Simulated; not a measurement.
# Phonons of LiAl2 in the C11b ordering, part 2 of 2

Question: is the lattice of LiAl2 in the C11b ordering stable, and if so, what are its coupling constant and resistivity?

DFT PBE, scalar-relativistic, plane waves, PAW.

So far. Step 3 (Relaxation): The largest force is now 2.2e-4 eV/Å and the largest stress component 0.023 GPa. Step 4 (Relaxing tightly for phonons): The largest force is now 1.6e-4 eV/Å and the largest stress component 1.4e-4 GPa, small enough for phonons. The relaxed cell has a = 3.298, c = 9.115 Å (conventional setting).

The structure was built from a prototype and need not be the compound's stable phase.

### 5. Phonons: q 2×2×2, k 6×6×6 (continued)

Lowest modes at the softest wavevector of the mesh. Modes at q = (0.500, 0.500, 0.000), with each element's share of the kinetic energy (negative means imaginary):

```
mode  frequency (cm⁻¹)  Li %  Al %
   1            -109.7     7    93
   2             -86.5     0   100
   3             173.4    28    72
   4             194.9     0   100
   5             203.3     0   100
   6             239.0     0   100
```

Displacements in mode 1 (-109.7 cm⁻¹), the largest set to 1, in the home cell:
```
Li1 -0.78 -0.78  0.00
Al2 -1.00 -1.00  0.00
Al3 -1.00 -1.00  0.00
```

Displacements in mode 3 (173.4 cm⁻¹), the largest set to 1, in the home cell:
```
Li1  1.00 -1.00  0.00
Al2 -0.57  0.57  0.00
Al3 -0.57  0.57  0.00
```

Among the solved wavevectors the lowest mode, translations apart, is -110 cm⁻¹, imaginary.

### 6. Phonons: q 2×2×2, k 8×8×8

An imaginary mode on so few k-points may come from the sampling, so the phonons are repeated with another k mesh.

The input, input.yaml:

```yaml
crystal:
  lattice:
    - [3.2980887102, 0.0, 1.6599e-06]
    - [0.0, 3.2980887102, 1.6599e-06]
    - [1.6490420612, 1.6490420612, 4.5576791181]
  atoms:
    - { symbol: Li, position: [0.0, 0.0, 0.0] }
    - { symbol: Al, position: [0.6668285048, 0.6668285048, 0.6663429903] }
    - { symbol: Al, position: [0.3331714952, 0.3331714952, 0.3336570097] }
kpoints:
  mp_grid: { grid: [8, 8, 8] }
hamiltonian:
  xc: pbe
scf:
  occupations: { method: methfessel_paxton, width: 0.2 }
output:
  eigenvalues: true
phonons:
  method: dfpt
  qmesh: [2, 2, 2]
  temperatures: { t_max: 1000, t_step: 50 }
  qpath:
    path:
      - [[0.0, 0.0, 0.0], [0.5, 0.5, 0.5], [0.5, 0.5, 0.75], [0.5, 0.0, 0.5], [0.0, 0.0, 0.0], [0.0, 0.0, 0.5], [0.4345443, 0.0, 0.71727215]]
      - [[0.5654557, 0.0, 0.28272785], [0.0, 0.0, 0.0]]
      - [[0.5, 0.5, 0.5], [0.5654557, 0.4345443, 0.5]]
      - [[0.4345443, 0.4345443, 0.9345443], [0.0, 0.0, 0.5]]
    npoints: 10
```

The mesh is denser.

Command:

```bash
dft run input.yaml --threads 4 --pin off --max-ram 8192MiB --backend cpu --events-out ev --progress --plain --runs-dir out
```

Elapsed: 22 s, on 4 threads of Intel Xeon Platinum 8488C (Sapphire Rapids), shared host; peak memory 0.7 GiB; 80 s of CPU time.

Numbers from this step:

* share of imaginary modes in the plain interpolation between solved wavevectors: 0.0539
* highest frequency, solved or plainly interpolated: 380.7 cm⁻¹

Solved on the 2×2×2 mesh alone; all other wavevectors are interpolated. The phonon branches at the labelled points (cm⁻¹):

```csv
point,branch 1,branch 2,branch 3,branch 4,branch 5,branch 6,branch 7,branch 8,branch 9
Γ,0,0,0,242,242,277,336,336,363
halfway,-74,94,149,189,248,254,348,349,361
X,-123,-51,176,205,218,258,343,346,360
halfway,-118,-74,192,205,218,247,346,346,358
P,-102,-102,205,218,222,222,346,353,353
halfway,-6,39,141,197,245,250,346,351,362
N,-31,99,189,202,213,258,339,348,381
halfway,66,116,118,208,229,236,340,360,369
Γ,0,0,0,242,242,277,336,336,363
halfway,81,81,84,219,219,255,346,346,361
M,134,134,137,184,184,221,354,354,360
halfway,33,82,153,198,240,249,347,353,356
S,-33,56,192,199,245,247,339,361,364
jump to S0,-33,56,192,199,245,247,339,361,364
halfway,100,110,123,210,219,230,339,366,370
Γ,0,0,0,242,242,277,336,336,363
jump to X,-123,-51,176,205,218,258,343,346,360
halfway,-118,-48,177,203,216,257,344,346,360
R,-106,-37,179,199,209,256,346,348,360
jump to G,-106,-37,179,199,209,256,346,348,360
halfway,63,109,128,195,219,258,347,355,360
M,134,134,137,184,184,221,354,354,360
```

Lowest modes at the softest wavevector of the mesh. The modes at q = (0.500, 0.500, 0.000) (shares of kinetic energy by element, %) (negative means imaginary):

```
mode  frequency (cm⁻¹)  Li %  Al %
   1            -122.6     9    91
   2             -50.6     0   100
   3             176.3    29    71
   4             204.8     0   100
   5             218.1     0   100
   6             257.5     0   100
```

The modes has structure finer than the step of the table below, so its rows give means over 20 cm⁻¹, whole bins alone (the curve runs from -132 to 402 cm⁻¹). Peaks (cm⁻¹: height): Al 66.1: 0.0218, 143.4: 0.0261, 200.5: 0.0467, 254.2: 0.0598, 355.0: 0.0182; Li 355.0: 0.0935.

Phonopy on the run's constants, 19x19x13 mesh, Gaussian sigma 3.8 cm⁻¹. Modes against wavenumber; means over each step; values in 1/cm⁻¹/cell:

```
wavenumber (cm⁻¹)       Al       Li
             -120  0.00106   9.6e-5
             -100  0.00307   2.5e-4
              -80  0.00383   2.8e-4
              -60  0.00451   2.8e-4
              -40  0.00558   3.8e-4
              -20  0.00403   3.0e-4
                0  0.00133   9.7e-5
               20  0.00592   5.2e-4
               40   0.0127   9.0e-4
               60   0.0203  0.00116
               80   0.0186   8.3e-4
              100   0.0127   4.6e-4
              120  0.00637   2.4e-4
              140   0.0207  0.00183
              160   0.0127  0.00130
              180   0.0114  0.00105
              200   0.0369  0.00324
              220   0.0239  0.00317
              240   0.0418  0.00414
              260   0.0303  0.00141
              280   2.7e-4   1.2e-5
              300        0        0
              320   1.5e-5   2.1e-4
              340  0.00613   0.0512
              360   0.0136   0.0685
              380  0.00220  0.00815
```

No LO-TO term; unit eigenvectors of the mass-weighted matrix. Modes at Γ, with each element's share of the kinetic energy:

```csv
mode,frequency (cm⁻¹),symmetry,Li %,Al %
1,0.0,unnamed,11,89
2,0.0,unnamed,11,89
3,0.0,unnamed,11,89
4,242.2,Eg,0,100
5,242.2,Eg,0,100
6,277.3,A1g,0,100
7,335.6,Eu,89,11
8,335.6,Eu,89,11
9,362.9,A2u,89,11
```

Displacements in mode 4 (242.2 cm⁻¹), the largest set to 1:
```
Li1  0.00  0.00  0.00
Al2  1.00 -0.15  0.00
Al3 -1.00  0.15  0.00
```

Displacements in mode 9 (362.9 cm⁻¹), the largest set to 1:
```
Li1  0.00  0.00  1.00
Al2  0.00  0.00 -0.13
Al3  0.00  0.00 -0.13
```

Among the solved wavevectors the lowest mode, translations apart, is -123 cm⁻¹, imaginary.

### 7. What came out

| Item | Value |
| --- | --- |
| phonon run of the rows without a label of their own | PBE, q 2×2×2, k 8×8×8 |
| softest mode on the q mesh | -123 cm⁻¹ at q = (0.5, 0.5, 0) |
| highest frequency, solved or plainly interpolated | 381 cm⁻¹ |

The lattice is dynamically unstable at this level: a mode at q = (0.5, 0.5, 0) is imaginary, 123i cm⁻¹, so no harmonic coupling constant or resistivity is defined for this structure. These meshes are coarse, and single modes of a metal can move by tens of cm⁻¹ with the k mesh. The structure was built by hand as an ordered model, and its stability against other phases was not tested.

[Logs are printed without paths, hosts, clocks, repeated set-up lines and the standing remarks that a program may print on its own settings, such as how far it seeks lower states.]

[Hosts, paths, dates, database ids (printed as entryN), source tags and the programs' standing remarks are cut or masked in the printed files.]
